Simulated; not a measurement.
# Phonons of Ti2Nb in the C11b ordering, part 2 of 3

The plan: relax Ti2Nb in the C11b ordering, check its phonons, and, if the lattice is stable, compute its Eliashberg function and ρ(T).

DFT LDA, scalar-relativistic, plane waves, PAW.

So far. Step 2 (Rough relaxation): The largest force is now 0.0044 eV/Å and the largest stress component 0.20 GPa. Step 3 (Relaxation): The largest force is now 0.0030 eV/Å and the largest stress component 0.021 GPa. The relaxed cell has a = 3.374, c = 8.549 Å (conventional setting).

The structure was built from a prototype and need not be the compound's stable phase.

## Step 4: Tight relaxation

Residual forces and stress shift phonon frequencies, so the cell is relaxed again, with tight thresholds and the mesh and smearing of this input.

File input.yaml:

```yaml
crystal:
  lattice:
    - [3.3736050708, 0.0, -1.7105e-06]
    - [0.0, 3.3736050708, -1.7105e-06]
    - [1.6868047028, 1.6868047028, 4.2747297622]
  atoms:
    - { symbol: Nb, position: [0.0, 0.0, 0.0] }
    - { symbol: Ti, position: [0.6631048216, 0.6631048216, 0.6737903568] }
    - { symbol: Ti, position: [0.3368951784, 0.3368951784, 0.3262096432] }
kpoints:
  mp_grid: { grid: [8, 8, 8] }
hamiltonian:
  xc: lda
scf:
  occupations: { method: methfessel_paxton, width: 0.2 }
output:
  forces: true
  stress: true
  eigenvalues: true
relax:
  adjacent_minimum: "off"
  f_tol: 0.001
  max_steps: 60
  cell: { stress_tol: 0.01 }
```

Started as:

```
$ dft run input.yaml --threads 4 --pin off --max-ram 8192MiB --backend cpu --events-out ev --progress --plain --runs-dir out
```

Numbers of over 12 decimals in the logs are rounded to 6 here.

The program printed:

```text
[the first part of the log is left out]
  E_paw        = -4964.616229  (= ΣΔE_a)
  E_vpaw       = -456.744011  (= ΣTr[D̂ρ^β])
  E_aug_tail   = 0.000215  (compensation charges beyond the density's cutoff)
  E_ewald      = -3746.764099
  E_core_change = 1.077595  (= ΣΔE_core)
  E_smearing   = 0.002742  (= −TS)
  E_closure    = -0.000000  (closes the sum)
  Σ components = -9343.074181   (vs F -9343.074181, Δ=0.00e0)
--- Forces (eV/Å), atoms counted from 1 ---
  atom   1  Nb    -0.00000000     0.00000000     0.00000000
[...]
P = ⅓ Tr σ = -0.0006 GPa (-0.006 kbar)
--- Band table (eV; the first three rows and the last of 59) ---
[...]
--- Relaxed structure (4 steps of the walk, 4 accepted, 1 SCFs on fresh bases) ---
[...]
cell:  # Å, volume = 48.6405 Å³
    - [3.374773, -4.3378390068438303e-13, -1.7110948304137054e-6]
    - [-4.3378390068430856e-13, 3.374773, -1.7110948304135593e-6]
    - [1.687389, 1.687389, 4.270792]
  atoms:
    - { symbol: Nb, position: [0, 0, 0] }
    - { symbol: Ti, position: [0.663137, 0.663137, 0.673727] }
    - { symbol: Ti, position: [0.336863, 0.336863, 0.326273] }
```

Wall time 5.4 s (4 threads of Arm Neoverse V1, shared host); peak memory 0.4 GiB.

Little changed from the start: no atom moved by 0.005 Å and no cell edge by 0.1 %.

Numbers from this step:

| Item | Value |
| --- | --- |
| pressure | -6.46e-4 GPa |
| volume per atom | 16.21 Å³ |

The largest force is now 1.8e-4 eV/Å and the largest stress component 0.0064 GPa, small enough for phonons.

## Step 5: Phonons by linear response: q 2×2×2, k 6×6×6

Couplings are defined for a stable lattice alone, so phonons come first.

File input.yaml:

```yaml
crystal:
  lattice:
    - [3.3747728392, 0.0, -1.7111e-06]
    - [0.0, 3.3747728392, -1.7111e-06]
    - [1.687388585, 1.687388585, 4.2707917043]
  atoms:
    - { symbol: Nb, position: [0.0, 0.0, 0.0] }
    - { symbol: Ti, position: [0.6631365503, 0.6631365503, 0.6737268995] }
    - { symbol: Ti, position: [0.3368634497, 0.3368634497, 0.3262731005] }
kpoints:
  mp_grid: { grid: [6, 6, 6] }
hamiltonian:
  xc: lda
scf:
  occupations: { method: methfessel_paxton, width: 0.2 }
output:
  eigenvalues: true
phonons:
  method: dfpt
  qmesh: [2, 2, 2]
  temperatures: { t_max: 1000, t_step: 50 }
  qpath:
    path:
      - [[0.0, 0.0, 0.0], [0.5, 0.5, 0.5], [0.5, 0.5, 0.75], [0.5, 0.0, 0.5], [0.0, 0.0, 0.0], [0.0, 0.0, 0.5], [0.42194837, 0.0, 0.71097419]]
      - [[0.57805163, 0.0, 0.28902581], [0.0, 0.0, 0.0]]
      - [[0.5, 0.5, 0.5], [0.57805163, 0.42194837, 0.5]]
      - [[0.42194837, 0.42194837, 0.92194837], [0.0, 0.0, 0.5]]
    npoints: 10
```

The program printed:

```text
[...]
Crystal: 3 atoms, lattice volume = 48.640 Å³
Basis set: ecut = 420 eV, 947 PW (Γ), exchange–correlation on 72×72×72 points (8 copies of the dense FFT grid, shifted against one another)
Bands: 23, of which v1, the nominal top of the filled ones, is band 19 counted from 1 (18 counted from 0)
Symmetry: 16 space group operations
k-points: 30 of 216
[...]
SCF iter   1: F=—  HF=-9343.100311 eV  |F-HF|=—  |Δ(HF+E_count)|=         —  Δρ=7.04e-3  dr2=1.43e-2  ethr=1.77e-3  ⟨swp⟩=4.0  Hψ=2482  notcnv=0
[...]
SCF iter   9: F=-9343.097299 eV  HF=-9343.097299 eV  |F-HF|=3.64e-12  |Δ(HF+E_count)|=  3.64e-12  S|Δr|=    0.00e0  Δρ=5.02e-8  dr2=7.57e-13  ethr=1.00e-12  ⟨swp⟩=4.7  Hψ=2590  notcnv=0
SCF 1 converged in 9 iterations: F = -9343.097299 eV  dr2 = 7.57e-13
[...]
phonons: the bands overlap, so this run is a metal and interpolates without the dipole-dipole term. If the crystal is really an insulator or semiconductor, its LO-TO splitting is missing
NSCF: frozen V_eff on 30 k-points
[...]
DFPT response loops at q = (0, 0, 0) (fractional): preconditioner auto → Kerker (q_TF=auto, 2.607 Å⁻¹) (partly filled bands, converged f_vac=0.000); β = 1.00, the filter's whole step (`scf.mixing.beta` (0.50) is not read by the response loops under this deck's `scf.mixing.preconditioner`; to damp them name `kerker` or `kerker_dos`, under which they read `scf.mixing.beta`, and type it under 1.00, their step now; both keys bind the ground state too); Broyden in place of MSR1
[...]
SCF converged after 9 iterations
Stability not checked: this state was not tested for a lower state beside it, because cold or Methfessel-Paxton smearing, or corrected tetrahedra, fill the levels in a way that the test cannot read (fill_not_monotonic; see scf.lower_state_search)
Free energy (F): -9343.097299 eV
[...]
Internal energy: -9343.107807 eV  (E = F + TS)
E sigma→0 (E₀):  -9343.099926 eV
Entropy (-TS):   0.010508 eV (3.503 meV/atom)
Fermi energy:    15.952440 eV
Step filling:    the computed levels leave a gap of 0.0120 eV = 0.1 smearing widths at the electron count; against every level under it full and every level over it empty, smearing changes F+E_penalty+E_count by -0.016 meV and its σ→0 estimate by -2.643 meV
[...]
--- Band table (eV; the first three rows and the last of 30) ---
  k-point 0: bands = [... 15 lower, 14.6540, 15.0864, 15.6890, 17.1118, 17.1118, 17.3449, 17.3449, 17.4480]
  k-point 1: bands = [... 15 lower, 14.7205, 15.3399, 15.8205, 16.5341, 16.5341, 17.2435, 17.2435, 17.9153]
  k-point 2: bands = [... 15 lower, 13.7470, 16.1997, 16.2680, 16.2680, 16.5056, 16.8110, 16.8110, 17.6585]
  k-point 29: bands = [... 15 lower, 14.5601, 15.6049, 15.6952, 15.9913, 16.1383, 16.6640, 17.7631, 18.2720]
--- Phonons (Γ-DFPT): 4 representative perturbations + reference (Σ response iterations 12) ---
  ASR residual: 2.234e-5 → 0.000e0 eV/Å²; symmetrization residual: 5.299e-6 eV/Å²
  ASR residual per site (eV/Å²): 2.23e-5 9.08e-6 9.08e-6
  Γ frequencies (cm⁻¹): 0.00 0.00 0.00 210.48 210.48 213.95 228.05 228.05 278.44
--- Phonons (arbitrary-q DFPT): 4 irreducible q on the 2×2×2 mesh ---
  q = [0.0000, 0.0000, 0.0000] (star 1, of the zone-centre solve; hermiticity 9.56e-7, symmetrization 4.59e-7): 0.00 0.00 0.00 210.48 210.48 213.95 228.05 228.05 278.44
  q = [0.0000, 0.0000, -0.5000] (star 1, 4 solved perturbations in 272 linear systems a pass and spin channel, the states on 112 of 216 k-point pairs; hermiticity 2.76e-6, symmetrization 2.02e-7): 72.87 72.87 84.21 84.21 124.87 187.69 204.32 260.21 260.21
[...]
sum rule: each row above includes the acoustic sum rule's correction from the zone centre's row sums; it moved no ω² by more than (0.26 cm⁻¹)²
  mesh force constants: q→R imaginary residual 9.23e-18; ASR residual 2.234e-5 → 0.000e0 eV/Å²; symmetrization residual 1.066e-14 eV/Å²
  interpolated dispersion: 94 rows × 9 modes
  density of states and harmonic sums: on the 20×20×16 q-mesh, interpolated from the force constants of a 2×2×2 supercell (no non-analytic term)
  largest difference from the sums on the solved wave vectors: F 8.01e-2 eV, S 1.12e-4 and C_V 3.21e-5 eV/K
  zero-point energy: 0.092228 eV/cell   skipped modes (ω ≤ 0): 9, of them read as no rigid motion or as one in doubt: 6 (1.875e-3 modes/cell left out, lowest -11.52 cm⁻¹)   left out of the sums: 2.60e-4 of the cell's modes: C_V's classical limit lies that fraction below 3 k_B per atom; for a crystal, a wire or a layer, F and S can be off by more, and a phonons.interpolated_qmesh denser along its periods is the remedy for the sampling
```

The job ended after 53 s (4 threads; peak memory 0.69 GiB; 3.4 min of CPU time).

The column dr2 measures how far the density is from self-consistency, as an energy; F and HF (Harris–Foulkes) agree once it is small.

This step gave:

| Quantity | Value |
| --- | --- |
| zero point energy | 0.09223 eV/cell |
| share of imaginary modes in the plain interpolation between solved wavevectors | 3.00e-4 |
| highest frequency, solved or plainly interpolated | 278.4 cm⁻¹ |
| Debye temperature (second moment) | 325 K |

Solved on the 2×2×2 mesh alone; all other wavevectors are interpolated. The phonon branches at the labelled points (cm⁻¹):

```
     point  branch 1  branch 2  branch 3  branch 4  branch 5  branch 6  branch 7  branch 8  branch 9
         Γ         0         0         0       210       210       214       228       228       278
   halfway        77        81       145       162       174       204       211       233       246
         X        85        89       117       140       167       210       222       225       227
   halfway        86        89       104       158       167       202       222       226       228
         P        89        91        91       167       182       182       222       227       227
   halfway        84       120       128       158       163       188       217       222       227
         N        75       123       150       150       170       193       210       220       221
   halfway        62        78       124       160       189       191       230       232       254
         Γ         0         0         0       210       210       214       228       228       278
   halfway         7         7        70       157       157       202       249       252       252
         M        73        73        84        84       125       188       204       260       260
   halfway        60        99       102       132       138       189       192       240       255
         S        42       139       143       144       182       187       194       207       235
jump to S0        42       139       143       144       182       187       194       207       235
   halfway        74        88       140       152       193       194       220       229       254
         Γ         0         0         0       210       210       214       228       228       278
 jump to X        85        89       117       140       167       210       222       225       227
   halfway        89        91       117       139       166       207       222       226       226
         R        90       106       118       138       163       199       222       224       228
 jump to G        90       106       118       138       163       199       222       224       228
   halfway        80       108       110       129       165       188       192       220       250
         M        73        73        84        84       125       188       204       260       260
```

The phonon branches as a text plot (rows in cm⁻¹; labels by their first letter):

```
    272 |**                      *****              ***
    260 |  **                          ******      *          ***
    248 |    *                 **    **    * *    *         ****
    236 |  *****              * *** *       * ****       *** *
    224 |***    ****************   *   *     *   *********  *
    212 |***********     *****    ****  *      ****  ***  **
    200 | ** * *    *     **     ** * ** *** ****   **  *  *  ***
    188 |   * *      *****  ******   *  ******** ****    *  *****
    176 |  * * *      **     ***              * **        **
    164 |   *** ********** ** * *            *  * *    ******
    152 |      *   *     ***** *      *      **    *      *  *
    139 |   *** ***      *   * *            * ***  *   ***    *
    127 |      **        ****** *      * **** * ***      ****  **
    115 |        ***    *     *         *  * *   *     *******
    103 |  *        *  *               *    *     *     *   ***
     91 |     **********       *          **     ****  ****   ***
     79 | *  **         ******* **       **     *  *       *** **
     67 |   *                  **     *  * *
     55 |  *                      *         *       **
     43 |**                      *   *  *    * *    *
     31 | *                       **   *      *      **
     19 |*                         **                 *
      7 |                             *
     -6 |                           **
         Γ        X  P      N      Γ     M    S|S     ΓR|G      M
```

Lowest modes at the softest wavevector of the mesh. Modes at q = (0.000, 0.000, 0.500), with each element's share of the kinetic energy:

```
mode  frequency (cm⁻¹)  Nb %  Ti %
   1              72.9    79    21
   2              72.9    79    21
   3              84.2     0   100
   4              84.2     0   100
   5             124.9    75    25
   6             187.7     0   100
```

Displacements in mode 1 (72.9 cm⁻¹), the largest set to 1, in the home cell (x, y, z of the real part, then of the imaginary part):
```
Nb1  1.00  0.76  0.00  0.02 -0.03  0.00
Ti2 -0.51 -0.39  0.00 -0.01  0.01  0.00
Ti3  0.51  0.39  0.00  0.01 -0.01  0.00
```

Displacements in mode 6 (187.7 cm⁻¹), the largest set to 1, in the home cell:
```
Nb1 0.00 0.00 0.00
Ti2 0.00 0.00 1.00
Ti3 0.00 0.00 1.00
```

Phonopy on the run's constants, 19x19x13 mesh, Gaussian sigma 2.3 cm⁻¹. Table of modes by wavenumber; read off at these points; values in 1/cm⁻¹/cell:

```
wavenumber (cm⁻¹)       Nb       Ti
            -20.0        0        0
            -10.0   1.2e-4   1.2e-4
              0.0   5.8e-5   6.0e-5
             10.0   1.7e-4   1.8e-4
             20.0   8.9e-4   9.4e-4
             30.0  0.00183  0.00194
             40.0  0.00319  0.00337
             50.0  0.00592  0.00628
             60.0  0.00955  0.00928
             70.0   0.0130   0.0100
             80.0   0.0262   0.0134
             86.5   0.0435   0.0154
             90.0   0.0281   0.0125
            100.0  0.00965   0.0105
            110.0   0.0111   0.0123
            120.0   0.0127   0.0213
            130.0   0.0169   0.0334
            140.0   0.0155   0.0252
            150.0   0.0186   0.0238
            160.0   0.0235   0.0345
            162.6   0.0259   0.0396
            170.0   0.0164   0.0345
            180.0   0.0141   0.0352
            186.6   0.0180   0.0405
            190.0   0.0171   0.0348
            200.0   0.0143   0.0353
            210.0   0.0113   0.0358
            220.0  0.00759   0.0610
            228.7   0.0086   0.0771
            230.0  0.00847   0.0742
            240.0  0.00681   0.0364
            250.0  0.00474   0.0230
            260.0  0.00113  0.00825
            270.0   3.4e-5  0.00255
            280.0        0   2.4e-4
            290.0        0        0
```

No LO-TO term; unit eigenvectors of the mass-weighted matrix. The modes at Γ (shares of kinetic energy by element, %):

```
mode  frequency (cm⁻¹)  symmetry  Nb %  Ti %
   1               0.0   unnamed    49    51
   2               0.0   unnamed    49    51
   3               0.0   unnamed    49    51
   4             210.5        Eu    51    49
   5             210.5        Eu    51    49
   6             214.0       A2u    51    49
   7             228.1        Eg     0   100
   8             228.1        Eg     0   100
   9             278.4       A1g     0   100
```

Displacements in mode 4 (210.5 cm⁻¹), the largest set to 1:
```
Nb1  0.87  1.00  0.00
Ti2 -0.84 -0.97  0.00
Ti3 -0.84 -0.97  0.00
```

Displacements in mode 9 (278.4 cm⁻¹), the largest set to 1:
```
Nb1  0.00  0.00  0.00
Ti2  0.00  0.00 -1.00
Ti3  0.00  0.00  1.00
```

Among the solved wavevectors the lowest mode, translations apart, is 72.9 cm⁻¹, so these are real on this k mesh.

## Step 6: Electron–phonon run: q 2×2×2, k 6×6×6, scattering 8×8×8

A first run on coarse meshes.

input.yaml, as its differences from that of step 5:

```diff
@@ -28 +28,5 @@
     npoints: 10
+  electrical_resistivity:
+    mesh: [8, 8, 8]
+    temperatures: [20.0, 50.0, 77.0, 100.0, 150.0, 200.0, 300.0, 400.0, 600.0, 800.0]
+  electron_occupations: "off"
```

The program printed:

```text
[the first part of the log is left out]
  E_hartree    = 846.413698
  E_xc         = -369.914008
  E_vxc        = -458.760994  (∫ρ·V_xc dr)
  E_paw        = -4964.575595  (= ΣΔE_a)
  E_vpaw       = -456.682070  (= ΣTr[D̂ρ^β])
  E_aug_tail   = 0.000214  (compensation charges beyond the density's cutoff)
  E_ewald      = -3746.764099
  E_core_change = 1.077595  (= ΣΔE_core)
  E_smearing   = 0.010508  (= −TS)
  E_closure    = 0.000000  (closes the sum)
  Σ components = -9343.097299   (vs F -9343.097299, Δ=0.00e0)
--- Band table (eV; the first three rows and the last of 30) ---
  k-point 0: bands = ["-39.8682", "-39.6878", "-37.9261", "-16.6658", "-16.4523", "-16.4523", "-16.2709", "-16.2404", "-16.2404", "-14.1364", "-13.9681", "-13.9681", "9.8459", "13.6134", "14.1204", "14.6540", "15.0864", "15.6890", "17.1118", "17.1118", "17.3449", "17.3449", "17.4480"]
  k-point 1: bands = ["-39.8582", "-39.6964", "-37.9283", "-16.6403", "-16.4766", "-16.4766", "-16.2744", "-16.2166", "-16.2166", "-14.1616", "-13.9660", "-13.9660", "10.1534", "13.1794", "13.7654", "14.7205", "15.3399", "15.8205", "16.5341", "16.5341", "17.2435", "17.2435", "17.9153"]
  k-point 2: bands = ["-39.8339", "-39.7181", "-37.9327", "-16.5592", "-16.5152", "-16.5152", "-16.3152", "-16.1791", "-16.1791", "-14.2079", "-13.9619", "-13.9619", "11.0022", "12.7259", "13.1257", "13.7470", "16.1997", "16.2680", "16.2680", "16.5056", "16.8110", "16.8110", "17.6585"]
  k-point 29: bands = ["-39.7740", "-39.7381", "-37.9133", "-16.6955", "-16.6350", "-16.5667", "-16.2820", "-16.2791", "-16.2158", "-14.1702", "-14.1016", "-14.1002", "13.0519", "13.9120", "14.5261", "14.5601", "15.6049", "15.6952", "15.9913", "16.1383", "16.6640", "17.7631", "18.2720"]
--- Phonons (Γ-DFPT): 4 representative perturbations + reference (Σ response iterations 16) ---
  ASR residual: 2.210e-5 → 0.000e0 eV/Å²; symmetrization residual: 9.894e-8 eV/Å²
  ASR residual per site (eV/Å²): 4.41e-6 2.21e-5 2.21e-5
  Γ frequencies (cm⁻¹): 0.00 0.00 0.00 210.48 210.48 213.95 228.05 228.05 278.44
--- Phonons (arbitrary-q DFPT): 4 irreducible q on the 2×2×2 mesh ---
  q = [0.0000, 0.0000, 0.0000] (star 1, of the zone-centre solve; hermiticity 1.57e-8, symmetrization 9.37e-9): 0.00 0.00 0.00 210.48 210.48 213.95 228.05 228.05 278.44
  q = [0.0000, 0.0000, -0.5000] (star 1, 4 solved perturbations in 272 linear systems a pass and spin channel, the states on 112 of 216 k-point pairs; hermiticity 5.08e-8, symmetrization 6.62e-9): 72.87 72.87 84.22 84.22 124.87 187.69 204.32 260.21 260.21
  q = [0.0000, -0.5000, 0.0000] (star 4, 6 solved perturbations in 584 linear systems a pass and spin channel, the states on 112 of 216 k-point pairs; hermiticity 9.15e-5, symmetrization 8.12e-5): 74.74 123.07 149.82 150.04 169.59 192.82 209.80 220.33 220.57
  q = [-0.5000, -0.5000, 0.0000] (star 2, 4 solved perturbations in 360 linear systems a pass and spin channel, the states on 112 of 216 k-point pairs; hermiticity 3.21e-6, symmetrization 2.19e-6): 85.33 88.95 116.63 139.82 167.11 210.15 221.65 225.01 226.83
  sum rule: each row above includes the acoustic sum rule's correction from the zone centre's row sums; it moved no ω² by more than (0.35 cm⁻¹)²
  mesh force constants: q→R imaginary residual 9.23e-18; ASR residual 2.210e-5 → 0.000e0 eV/Å²; symmetrization residual 8.882e-15 eV/Å²
  interpolated dispersion: 94 rows × 9 modes
  density of states and harmonic sums: on the 20×20×16 q-mesh, interpolated from the force constants of a 2×2×2 supercell (no non-analytic term)
  largest difference from the sums on the solved wave vectors: F 8.01e-2 eV, S 1.12e-4 and C_V 3.21e-5 eV/K
  zero-point energy: 0.092228 eV/cell   skipped modes (ω ≤ 0): 9, of them read as no rigid motion or as one in doubt: 6 (1.875e-3 modes/cell left out, lowest -11.52 cm⁻¹)   left out of the sums: 2.60e-4 of the cell's modes: C_V's classical limit lies that fraction below 3 k_B per atom; for a crystal, a wire or a layer, F and S can be off by more, and a phonons.interpolated_qmesh denser along its periods is the remedy for the sampling
Error: electrical resistivity: the mode of lowest frequency at the wavevector [0.0000, 0.0000, 0.1250] is imaginary, -10.59 cm⁻¹ (written negative): every mode at the wavevectors of the force constants' own supercell is real, and this one is interpolated between them; take force constants of more repeats (phonons.supercell, under dfpt phonons.qmesh), or, with a block electrical_resistivity or superconductivity, name a file of force constants under which the crystal is stable (phonons.electron_phonon_force_constants)
The harmonic force constants that this run solved are whole in <dir>
```

It took 63 s on 4 threads; peak memory 0.69 GiB.

The run ended with an error.

The program's message: “electrical resistivity: the mode of lowest frequency at the wavevector [0.0000, 0.0000, 0.1250] is imaginary, -10.59 cm⁻¹ (written negative): every mode at the wavevectors of the force constants' own …”

The run stops because a mode is imaginary on the scattering mesh, where no scattering rate is defined; denser k meshes, other smearings and, between solved wavevectors, finer q meshes show whether the instability is real.

(Continued in part 3 of 3.)

[Logs are printed without paths, hosts, clocks, repeated set-up lines and the standing remarks that a program may print on its own settings, such as how far it seeks lower states.]

[Hosts, paths, dates, database ids (printed as entryN), source tags and the programs' standing remarks are cut or masked in the printed files.]
